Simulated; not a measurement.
**SiC/MgB2: a contact from a semiconductor to a metal**

Aim: where the metal's Fermi level sits in the semiconductor's gap in SiC/MgB2, and what the stack passes. The semiconductor is SiC zinc blende(111), undoped, with its far face capped by hydrogen, and the metal is MgB2 AlB2(0001), in direct contact. After relaxation the nearest pair at the metal is B–Si at 2.68 Å, at a slant, too long for a bond. The common net has a side of 3.097 Å, which strains the semiconductor by +0.0 % and the metal by +0.9 %, against typed lattice constants near PBE's. The first steps treat the bulk crystals alone.

Calculated with an electronic-structure code; PBE DFT, plane waves, PAW files, in the first sound run; inputs show where later runs differ.

**1. The starting structure**

Symmetry: F-43m, No. 216, cubic system. The conventional cell has a = 4.380 Å, b = 4.380 Å, c = 4.380 Å, α = 90.00°, β = 90.00°, γ = 90.00°. Nearest to Si lie 4 C at 1.90 Å. Nearest to C lie 4 Si at 1.90 Å. Farther neighbours are not listed.

As a file:

```cif
data_structure
_symmetry_space_group_name_H-M 'P 1'
_symmetry_Int_Tables_number 1
_cell_length_a 3.0970
_cell_length_b 3.0970
_cell_length_c 7.5866
_cell_angle_alpha 90.000
_cell_angle_beta 90.000
_cell_angle_gamma 120.000
_cell_volume 63.02
loop_
_atom_site_label
_atom_site_type_symbol
_atom_site_fract_x
_atom_site_fract_y
_atom_site_fract_z
_atom_site_occupancy
Si1 Si 0.00000 0.00000 0.00000 1
C2 C 0.00000 0.00000 0.25000 1
Si3 Si 0.33333 0.66667 0.33333 1
C4 C 0.33333 0.66667 0.58333 1
Si5 Si 0.66667 0.33333 0.66667 1
C6 C 0.66667 0.33333 0.91667 1
```

**2. Layer spacing of the electrode, 6 atoms, electrode SiC zinc blende(111)**

The electrode is held to the junction's net and relaxed along the normal; its spacing is used for the ideal lead layers.

Contents of input.yaml:

```yaml
crystal:
  lattice:
    - [3.097, 0.0, 0.0]
    - [-1.5485, 2.6820806755, 0.0]
    - [0.0, 0.0, 7.5866014998]
  atoms:
    - { symbol: Si, position: [0.0, 0.0, 0.0] }
    - { symbol: C, position: [0.0, 0.0, 0.25] }
    - { symbol: Si, position: [0.3333333333, 0.6666666667, 0.3333333333] }
    - { symbol: C, position: [0.3333333333, 0.6666666667, 0.5833333333] }
    - { symbol: Si, position: [0.6666666667, 0.3333333333, 0.6666666667] }
    - { symbol: C, position: [0.6666666667, 0.3333333333, 0.9166666667] }
kpoints:
  mp_grid: { grid: [12, 12, 4] }
scf:
  occupations: { method: fermi_dirac, width: 0.1 }
  max_iter: 150
hamiltonian:
  xc: pbe
relax:
  f_tol: 0.01
  max_steps: 40
  cell: { fix: [a, b, angles] }
```

Launch:

```
$ dft run input.yaml --threads 4 --pin off --max-ram 10240MiB --backend cpu --events-out ev --progress --plain --runs-dir out
```

Numbers of over 12 decimals in the logs are rounded to 6 here.

The log of the run:

```text
Engine: dft, aarch64-unknown-linux-gnu
Pseudopotentials: kind: paw
Pseudopotential: Si, paw, valence charge 4, recommended cutoff 420 eV (normal), Si.paw
Pseudopotential: C, paw, valence charge 4, recommended cutoff 420 eV (normal), C.paw
Functional definition: PBE
  parameter kappa = 0.804
  parameter beta = 0.066725
  exchange = pbe_x(kappa = kappa, mu = beta*pi^2/3)
  correlation = pbe_c(beta = beta)
Crystal: 6 atoms, lattice volume = 63.017 Å³
Basis set: ecut = 420 eV, 1225 PW (Γ), exchange–correlation on 48×48×108 points (8 copies of the dense FFT grid, shifted against one another)
Bands: 18, of which v1, the nominal top of the filled ones, is band 12 counted from 1 (11 counted from 0)
Symmetry: 18 space group operations
Space group: R3m (ITA 160), of the structure as read, at distance tolerance 4.0e-5 Å
k-points: 69 of 576 (time reversal used)
Non-local potential: Si, projectors of the file, l = 0: 2, l = 1: 2, l = 2: 2
Non-local potential: C, projectors of the file, l = 0: 2, l = 1: 2, l = 2: 1
PAW form: soft (Blöchl's): semilocal exchange-correlation on the pseudo side does not see the compensation charge
PAW one-centre angular grid: Si, 110 points (default); XC on 64 Gauss nodes
PAW one-centre angular grid: C, 110 points (default); XC on 64 Gauss nodes
Initial density: superposition of atomic densities (neutral atoms: chi_scale 0, normalization atom), corrected by the library's trained network
Initial wavefunctions: pseudopotential atomic-orbital guess
Functional: x = pbe(κ = 0.804, μ = 0.219515), c = pbe(β = 0.066725)
SCF iter   1: F=—  HF=-2661.480583 eV  |F-HF|=—  |Δ(HF+E_count)|=         —  Δρ=2.38e-3  dr2=3.80e-3  ethr=1.77e-3  ⟨swp⟩=5.7  Hψ=7146  notcnv=0
preconditioner: auto → none  [insulator: Δε(μ)=1.348 eV  Ē_g=11.854 eV  σ=0.100 eV  W_gap=1.00  n_scr=4 (ndim 8)  ℏωp=22.9 eV  f_vac=0.000  D(μ)=0.00/eV (n_scr^D=0)  ε∞_Penn≈4.7]
SCF iter   2: F=—  HF=-2661.480514 eV  |F-HF|=—  |Δ(HF+E_count)|=   6.86e-5  Δρ=5.54e-4  dr2=5.85e-5  ethr=1.58e-5  ⟨swp⟩=2.3  Hψ=2590  notcnv=0
SCF iter   3: F=—  HF=-2661.480679 eV  |F-HF|=—  |Δ(HF+E_count)|=   1.65e-4  Δρ=2.58e-4  dr2=1.20e-5  ethr=2.44e-7  ⟨swp⟩=2.8  Hψ=1980  notcnv=0
iter 4 did not close the SCF: its close was put off for the readings that it lacked (scf_convergence_deferred on its scf_iter line)
SCF iter   4: F=-2661.480725 eV  HF=-2661.480725 eV  |F-HF|=1.88e-7  |Δ(HF+E_count)|=   4.61e-5  Δρ=1.36e-5  dr2=5.17e-8  ethr=5.01e-8  ⟨swp⟩=2.0  Hψ=1946  notcnv=0
iter 5 did not close the SCF: its close was put off for the readings that it lacked (scf_convergence_deferred on its scf_iter line)
SCF iter   5: F=-2661.480725 eV  HF=-2661.480725 eV  |F-HF|=7.41e-10  |Δ(HF+E_count)|=   2.12e-7  Δρ=1.49e-6  dr2=9.24e-10  ethr=2.16e-10  ⟨swp⟩=2.0  Hψ=1968  notcnv=0
SCF iter   6: F=-2661.480725 eV  HF=-2661.480725 eV  |F-HF|=3.09e-11  |Δ(HF+E_count)|=  8.72e-10  Δρ=2.40e-7  dr2=2.16e-11  ethr=3.85e-12  ⟨swp⟩=1.4  Hψ=3467  notcnv=0
SCF 1 converged in 6 iterations: F = -2661.480725 eV  dr2 = 2.16e-11
  greatest PAW one-centre occupation: 0.643 electrons in one spin orbital (limit 2), on the C atom at site 5 (counted from 0), in its partial waves of l = 0
relax step   1: F+E_penalty+E_count = -2661.48072521 eV  Δ(F+E_penalty+E_count) = +0.000e0 eV  max|allowed force component| = 6.019e-4 eV/Å  Δτ_max = 0.0000 Å  P = -0.028 GPa  Ω = 63.017 Å³  fix = [a, b, alpha, beta, gamma]  reactions: a -0.015, b -0.015 GPa  (6 SCF iters, dr2 threshold 1.00e-7 eV, accepted)
Crystal: 6 atoms, lattice volume = 63.013 Å³
Initial density: handed on by an earlier stage of this run
Initial wavefunctions: those handed on with the density
iter 1 solved again at ethr=1.37e-9 eV; its pass at ethr=3.10e-3 eV (dr2=3.29e-7 eV) is discarded
SCF iter   1: F=—  HF=-2661.480711 eV  |F-HF|=—  |Δ(HF+E_count)|=         —  Δρ=2.20e-5  dr2=3.34e-7  ethr=1.37e-9  ⟨swp⟩=2.7  Hψ=6870  notcnv=0
preconditioner: auto → none  [insulator: Δε(μ)=1.373 eV  Ē_g=11.864 eV  σ=0.100 eV  W_gap=1.00  n_scr=4 (ndim 8)  ℏωp=22.9 eV  f_vac=0.000  D(μ)=0.00/eV (n_scr^D=0)  ε∞_Penn≈4.7]
SCF iter   2: F=—  HF=-2661.480735 eV  |F-HF|=—  |Δ(HF+E_count)|=   2.39e-5  Δρ=5.92e-6  dr2=1.72e-8  ethr=1.37e-9  ⟨swp⟩=2.0  Hψ=2070  notcnv=0
iter 3 did not close the SCF: its close was put off for the readings that it lacked (scf_convergence_deferred on its scf_iter line)
SCF iter   3: F=-2661.480735 eV  HF=-2661.480735 eV  |F-HF|=8.64e-11  |Δ(HF+E_count)|=   4.45e-9  Δρ=1.91e-6  dr2=1.30e-9  ethr=7.19e-11  ⟨swp⟩=2.1  Hψ=2054  notcnv=0
iter 4 did not close the SCF: its close was put off for the readings that it lacked (scf_convergence_deferred on its scf_iter line)
SCF iter   4: F=-2661.480735 eV  HF=-2661.480735 eV  |F-HF|=1.64e-11  |Δ(HF+E_count)|=  2.50e-11  Δρ=3.09e-7  dr2=2.37e-11  ethr=5.40e-12  ⟨swp⟩=2.0  Hψ=2072  notcnv=0
iter 5 did not close the SCF: its close was put off for the readings that it lacked (scf_convergence_deferred on its scf_iter line)
SCF iter   5: F=-2661.480735 eV  HF=-2661.480735 eV  |F-HF|=9.09e-13  |Δ(HF+E_count)|=  1.86e-11  Δρ=2.91e-8  dr2=3.26e-13  ethr=1.00e-12  ⟨swp⟩=1.0  Hψ=1242  notcnv=0
iter 6 did not close the SCF: its close was put off for the readings that it lacked (scf_convergence_deferred on its scf_iter line)
SCF iter   6: F=-2661.480735 eV  HF=-2661.480735 eV  |F-HF|=4.55e-13  |Δ(HF+E_count)|=  4.55e-13  Δρ=5.73e-9  dr2=1.10e-14  ethr=1.00e-12  ⟨swp⟩=1.0  Hψ=1242  notcnv=0
SCF iter   7: F=-2661.480735 eV  HF=-2661.480735 eV  |F-HF|=0.00e0  |Δ(HF+E_count)|=  1.36e-12  Δρ=1.24e-9  dr2=7.56e-16  ethr=1.00e-12  ⟨swp⟩=1.0  Hψ=2760  notcnv=0
SCF 2 converged in 7 iterations: F = -2661.480735 eV  dr2 = 7.56e-16
relax step   2: F+E_penalty+E_count = -2661.48073472 eV  Δ(F+E_penalty+E_count) = -9.504e-6 eV  max|allowed force component| = 1.022e-3 eV/Å  Δτ_max = 0.0000 Å  P = -0.011 GPa  Ω = 63.013 Å³  energy of the carried Pulay correction = +8.637e-6 eV  fix = [a, b, alpha, beta, gamma]  reactions: a -0.010, b -0.010 GPa  (7 SCF iters, dr2 threshold 7.10e-9 eV, accepted)
Initial wavefunctions: pseudopotential atomic-orbital guess (no wavefunctions were taken with the density)
iter 1 solved again at ethr=7.88e-8 eV; its pass at ethr=3.10e-3 eV (dr2=1.89e-5 eV) is discarded
SCF iter   1: F=—  HF=-2661.480711 eV  |F-HF|=—  |Δ(HF+E_count)|=         —  Δρ=4.10e-6  dr2=4.73e-9  ethr=7.88e-8  ⟨swp⟩=3.0  Hψ=10492  notcnv=0
eigensolver tolerance schedule: the retry pair's looser diagonalisation over-reported the residual by 3996.91 of it (diagonalisation noise at 0.11 of the residual, at the tolerance the schedule requests for it); recorded, not acted on — ethr = c·dr2/N_el stays at c = 1.0e-1
SCF iter   2: F=—  HF=-2661.480735 eV  |F-HF|=—  |Δ(HF+E_count)|=   2.40e-5  Δρ=2.24e-6  dr2=1.79e-9  ethr=1.97e-11  ⟨swp⟩=3.0  Hψ=2815  notcnv=0
SCF iter   3: F=—  HF=-2661.480735 eV  |F-HF|=—  |Δ(HF+E_count)|=  2.13e-10  Δρ=1.44e-6  dr2=6.54e-10  ethr=7.44e-12  ⟨swp⟩=1.0  Hψ=1242  notcnv=0
SCF iter   4: F=—  HF=-2661.480735 eV  |F-HF|=—  |Δ(HF+E_count)|=  4.27e-11  Δρ=9.20e-7  dr2=2.44e-10  ethr=2.73e-12  ⟨swp⟩=1.0  Hψ=1242  notcnv=0
SCF iter   5: F=—  HF=-2661.480735 eV  |F-HF|=—  |Δ(HF+E_count)|=  1.82e-12  Δρ=7.00e-7  dr2=1.37e-10  ethr=1.02e-12  ⟨swp⟩=1.0  Hψ=1242  notcnv=0
SCF iter   6: F=—  HF=-2661.480735 eV  |F-HF|=—  |Δ(HF+E_count)|=  9.09e-13  Δρ=5.39e-7  dr2=8.16e-11  ethr=1.00e-12  ⟨swp⟩=1.0  Hψ=1242  notcnv=0
iter 7 did not close the SCF: its close was put off for the readings that it lacked (scf_convergence_deferred on its scf_iter line)
SCF iter   7: F=-2661.480735 eV  HF=-2661.480735 eV  |F-HF|=1.82e-12  |Δ(HF+E_count)|=  9.09e-13  Δρ=2.86e-7  dr2=2.31e-11  ethr=1.00e-12  ⟨swp⟩=1.0  Hψ=1242  notcnv=0
iter 8 did not close the SCF: its close was put off for the readings that it lacked (scf_convergence_deferred on its scf_iter line)
SCF iter   8: F=-2661.480735 eV  HF=-2661.480735 eV  |F-HF|=4.55e-13  |Δ(HF+E_count)|=  9.09e-13  Δρ=1.04e-7  dr2=3.04e-12  ethr=1.00e-12  ⟨swp⟩=1.0  Hψ=1242  notcnv=0
iter 9 did not close the SCF: its close was put off for the readings that it lacked (scf_convergence_deferred on its scf_iter line)
SCF iter   9: F=-2661.480735 eV  HF=-2661.480735 eV  |F-HF|=4.55e-13  |Δ(HF+E_count)|=  9.09e-13  Δρ=3.64e-8  dr2=3.63e-13  ethr=1.00e-12  ⟨swp⟩=1.0  Hψ=1242  notcnv=0
iter 10 did not close the SCF: its close was put off for the readings that it lacked (scf_convergence_deferred on its scf_iter line)
SCF iter  10: F=-2661.480735 eV  HF=-2661.480735 eV  |F-HF|=1.36e-12  |Δ(HF+E_count)|=  4.55e-13  Δρ=3.81e-10  dr2=8.67e-17  ethr=1.00e-12  ⟨swp⟩=1.0  Hψ=1242  notcnv=0
SCF iter  11: F=-2661.480735 eV  HF=-2661.480735 eV  |F-HF|=9.09e-13  |Δ(HF+E_count)|=  9.09e-13  Δρ=4.02e-10  dr2=8.26e-17  ethr=1.00e-12  ⟨swp⟩=1.0  Hψ=2766  notcnv=0
SCF 3 converged in 11 iterations: F = -2661.480735 eV  dr2 = 8.26e-17
relax step   3: F+E_penalty+E_count = -2661.48073472 eV  Δ(F+E_penalty+E_count) = +2.274e-12 eV  max|allowed force component| = 1.022e-3 eV/Å  Δτ_max = 0.0000 Å  P = -0.012 GPa  Ω = 63.013 Å³  fix = [a, b, alpha, beta, gamma]  reactions: a -0.011, b -0.011 GPa  stress off target by 1.37e-2 GPa on what of the cell is left free  SCF on the basis re-selected at this cell (its energy is not comparable with the rows above)  (11 SCF iters)
basis re-selected at this cell: Δ(F+E_penalty+E_count) = +2.274e-12 eV, ΔP = -0.000 GPa vs the last step (what re-selecting the basis moved, of the pressure what is left beyond the Pulay correction that the steps carried, after the strain that the cell walked since its last selection, with what the two solves' SCF thresholds leave and, on support functions, any second-order correction that the steps lacked; it is no  [...]
SCF converged after 11 iterations
Free energy (F): -2661.480735 eV
Harris-Foulkes:  -2661.480735 eV  (|F-HF|=9.09e-13)
Internal energy: -2661.480680 eV  (E = F + TS)
E sigma→0 (E₀):  -2661.480708 eV
Entropy (-TS):   -0.000054 eV (-0.009 meV/atom)
Fermi energy:    10.071551 eV
--- Per-component energies (eV) ---
  E_band       = 82.509951
  E_kinetic    = 404.742827
  E_local      = -315.956988  (includes V_loc(G=0)·N_el)
  E_nonlocal   = 154.990211
  E_hartree    = 96.611039
  E_xc         = -315.708293
  E_vxc        = -327.066085  (∫ρ·V_xc dr)
  E_paw        = -1836.062422  (= ΣΔE_a)
  E_vpaw       = -27.422126  (= ΣTr[D̂ρ^β])
  E_aug_tail   = 0.000034  (compensation charges beyond the density's cutoff)
  E_ewald      = -850.097088
  E_smearing   = -0.000054  (= −TS)
  E_closure    = 0.000000  (closes the sum)
  Σ components = -2661.480735   (vs F -2661.480735, Δ=0.00e0)
--- Forces (eV/Å), atoms counted from 1 ---
  atom   1  Si    -0.00000000     0.00000000     0.00102225
  atom   2  C      0.00000000    -0.00000000    -0.00102214
  atom   3  Si    -0.00000000     0.00000000     0.00102225
  atom   4  C      0.00000000    -0.00000000    -0.00102214
  atom   5  Si    -0.00000000     0.00000000     0.00102225
  atom   6  C      0.00000000    -0.00000000    -0.00102214
  max |Σ_I F_I| component: 3.54e-7 eV/Å
--- Stress (GPa, compression-positive) ---
       -0.010601       0.000000      -0.000000
        0.000000      -0.010601      -0.000000
       -0.000000      -0.000000      -0.013740
  P = ⅓ Tr σ = -0.0116 GPa (-0.116 kbar)
--- Relaxed structure (2 steps of the walk, 2 accepted, 1 SCFs on fresh bases) ---
  F+E_penalty+E_count = -2661.48073472 eV   max|allowed force component| = 1.022e-3 eV/Å   (the final SCF, on the basis selected at the relaxed cell)
  cell:  # Å, volume = 63.0125 Å³
    - [3.097000, 0, 0]
    - [-1.548500, 2.682081, 0]
    - [0, 0, 7.586017]
  atoms:
    - { symbol: Si, position: [0, 0, -3.873759538431512e-6] }
    - { symbol: C, position: [0, 0, 0.250004] }
    - { symbol: Si, position: [0.333333, 0.666667, 0.333329] }
    - { symbol: C, position: [0.333333, 0.666667, 0.583337] }
    - { symbol: Si, position: [0.666667, 0.333333, 0.666663] }
    - { symbol: C, position: [0.666667, 0.333333, 0.916671] }
```

The job ended after 5.9 s (4 threads of Arm Neoverse V2, shared host; peak memory 0.42 GiB).

Little changed from the start: no atom moved by 0.005 Å and no cell edge by 0.1 %.

This step gave:

```yaml
free_energy: -2661.4807 eV
fermi_energy: 10.07 eV
pressure: -0.01165 GPa
```

**3. Layer spacing of the electrode, 3 atoms, electrode MgB2 AlB2(0001)**

System of this step: MgB2. It takes space group P6/mmm (No. 191, hexagonal). The conventional cell has a = 3.097 Å, b = 3.097 Å, c = 3.508 Å, α = 90.00°, β = 90.00°, γ = 120.00°. Mg has 12 B at 2.50 Å nearest. B has 3 B at 1.79 Å and 6 Mg at 2.50 Å nearest. Farther neighbours are not listed.

The electrode is held to the junction's net and relaxed along the normal; its spacing is used for the ideal lead layers.

input.yaml, the sections that differ from step 2:

```yaml
crystal:
  lattice:
    - [3.097, 0.0, 0.0]
    - [-1.5485, 2.6820806755, 0.0]
    - [0.0, 0.0, 3.5082680782]
  atoms:
    - { symbol: Mg, position: [0.0, 0.0, 0.0] }
    - { symbol: B, position: [0.3333333333, 0.6666666667, 0.5] }
    - { symbol: B, position: [0.6666666667, 0.3333333333, 0.5] }
kpoints:
  mp_grid: { grid: [12, 12, 9] }
# scf, hamiltonian, relax: as in step 2
```

The log of the run:

```text
[...]
Crystal: 3 atoms, lattice volume = 29.141 Å³
Basis set: ecut = 420 eV, 563 PW (Γ), exchange–correlation on 48×48×48 points (8 copies of the dense FFT grid, shifted against one another)
Bands: 12, of which v1, the nominal top of the filled ones, is band 8 counted from 1 (7 counted from 0)
Symmetry: 24 space group operations
[...]
k-points: 95 of 1296
[...]
SCF iter   1: F=—  HF=-2236.030635 eV  |F-HF|=—  |Δ(HF+E_count)|=         —  Δρ=1.15e-3  dr2=2.32e-4  ethr=1.77e-3  ⟨swp⟩=5.0  Hψ=6020  notcnv=0
[...]
SCF iter   6: F=-2236.031486 eV  HF=-2236.031486 eV  |F-HF|=1.87e-8  |Δ(HF+E_count)|=   1.10e-7  Δρ=9.42e-6  dr2=1.14e-8  ethr=6.25e-10  ⟨swp⟩=4.0  Hψ=3736  notcnv=0
SCF 1 converged in 6 iterations: F = -2236.031486 eV  dr2 = 1.14e-8
[...]
relax step   1: F+E_penalty+E_count = -2236.03148586 eV  Δ(F+E_penalty+E_count) = +0.000e0 eV  max|allowed force component| = 1.943e-16 eV/Å  Δτ_max = 0.0000 Å  P = -1.873 GPa  Ω = 29.141 Å³  fix = [a, b, alpha, beta, gamma]  reactions: a -3.032, b -3.032 GPa  (6 SCF iters, dr2 threshold 1.00e-7 eV, accepted)
Crystal: 3 atoms, lattice volume = 29.187 Å³
[...]
SCF iter   2: F=-2236.031508 eV  HF=-2236.031508 eV  |F-HF|=9.10e-8  |Δ(HF+E_count)|=   2.05e-5  Δρ=3.60e-5  dr2=1.77e-7  ethr=1.87e-9  ⟨swp⟩=3.6  Hψ=4404  notcnv=0
SCF 2 converged in 2 iterations: F = -2236.031508 eV  dr2 = 1.77e-7
relax step   2: F+E_penalty+E_count = -2236.03150784 eV  Δ(F+E_penalty+E_count) = -2.198e-5 eV  max|allowed force component| = 2.660e-16 eV/Å  Δτ_max = 0.0000 Å  P = -2.040 GPa  Ω = 29.187 Å³  energy of the carried Pulay correction = -4.604e-5 eV  fix = [a, b, alpha, beta, gamma]  reactions: a -3.076, b -3.076 GPa  (2 SCF iters, dr2 threshold 3.00e-7 eV, accepted)
[...]
SCF iter   5: F=-2236.031558 eV  HF=-2236.031558 eV  |F-HF|=1.82e-12  |Δ(HF+E_count)|=  8.28e-11  Δρ=1.09e-7  dr2=1.32e-12  ethr=1.00e-12  ⟨swp⟩=5.5  Hψ=4479  notcnv=0
SCF 3 converged in 5 iterations: F = -2236.031558 eV  dr2 = 1.32e-12
relax step   3: F+E_penalty+E_count = -2236.03155826 eV  Δ(F+E_penalty+E_count) = -5.042e-5 eV  max|allowed force component| = 2.660e-16 eV/Å  Δτ_max = 0.0000 Å  P = -2.039 GPa  Ω = 29.187 Å³  fix = [a, b, alpha, beta, gamma]  reactions: a -3.076, b -3.076 GPa  stress off target by 3.61e-2 GPa on what of the cell is left free  SCF on the basis re-selected at this cell (its energy is not comparable with the rows above)  (5 SCF iters)
basis re-selected at this cell: Δ(F+E_penalty+E_count) = -5.042e-5 eV, ΔP = +0.001 GPa vs the last step (what re-selecting the basis moved, of the pressure what is left beyond the Pulay correction that the steps carried, after the strain that the cell walked since its last selection, with what the two solves' SCF thresholds leave and, on support functions, any second-order correction that the steps lacked; it is no m [...]
SCF converged after 5 iterations
Free energy (F): -2236.031558 eV
[...]
Internal energy: -2236.010848 eV  (E = F + TS)
E sigma→0 (E₀):  -2236.021203 eV
Entropy (-TS):   -0.020710 eV (-6.903 meV/atom)
Fermi energy:    9.130030 eV
[...]
--- Stress (GPa, compression-positive) ---
       -3.076475      -0.000000       0.000000
       -0.000000      -3.076475       0.000000
        0.000000       0.000000       0.036094
  P = ⅓ Tr σ = -2.0390 GPa (-20.390 kbar)
--- Relaxed structure (2 steps of the walk, 2 accepted, 1 SCFs on fresh bases) ---
[...]
cell:  # Å, volume = 29.1868 Å³
    - [3.097000, 0, 0]
    - [-1.548500, 2.682081, 0]
    - [0, 0, 3.513765]
  atoms:
    - { symbol: Mg, position: [0, 0, 0] }
    - { symbol: B, position: [0.333333, 0.666667, 0.5] }
    - { symbol: B, position: [0.666667, 0.333333, 0.5] }
```

The job ended after 1.3 s (4 threads; peak memory 0.31 GiB).

Relaxation path:

```
step  energy less that of the first step (eV)  largest force component (eV/Å)  pressure (GPa)  volume (Å³)
   1                                   0.0000                          0.0000           -1.87        29.14
   2                                   0.0000                          0.0000           -2.04        29.19
  3*                                  -0.0001                          0.0000           -2.04        29.19
```

Relaxation steps marked * repeat the geometry before them on a plane-wave basis chosen anew for their cell, so energy and pressure can jump there.

The run keeps the 24 symmetry operations that it works with, so distortions that break them were not tested.

```
conventional cell, symmetrised  before  after  change
                         a (Å)   3.097  3.097  -0.0 %
                         b (Å)   3.097  3.097  -0.0 %
                         c (Å)   3.508  3.514  +0.2 %
              volume (Å³/atom)    9.71   9.73  +0.2 %
```

Final coordinates:

```xyz
3
Lattice="3.0970 0.0000 0.0000 -1.5485 2.6821 0.0000 0.0000 0.0000 3.5138" Properties=species:S:1:pos:R:3 pbc="T T T"
Mg    0.0000    0.0000    0.0000
B     0.0000    1.7881    1.7569
B     1.5485    0.8940    1.7569
```

This step gave:

```yaml
free_energy: -2236.0316 eV
fermi_energy: 9.130 eV
pressure: -2.039 GPa
```

The cell grew by 0.2 % in volume.

[end of part 1 of 5]

[Logs are printed without paths, hosts, clocks, repeated set-up lines and the standing remarks that a program may print on its own settings, such as how far it seeks lower states.]

[Hosts, paths, dates, database ids (printed as entryN), source tags and the programs' standing remarks are cut or masked in the printed files.]
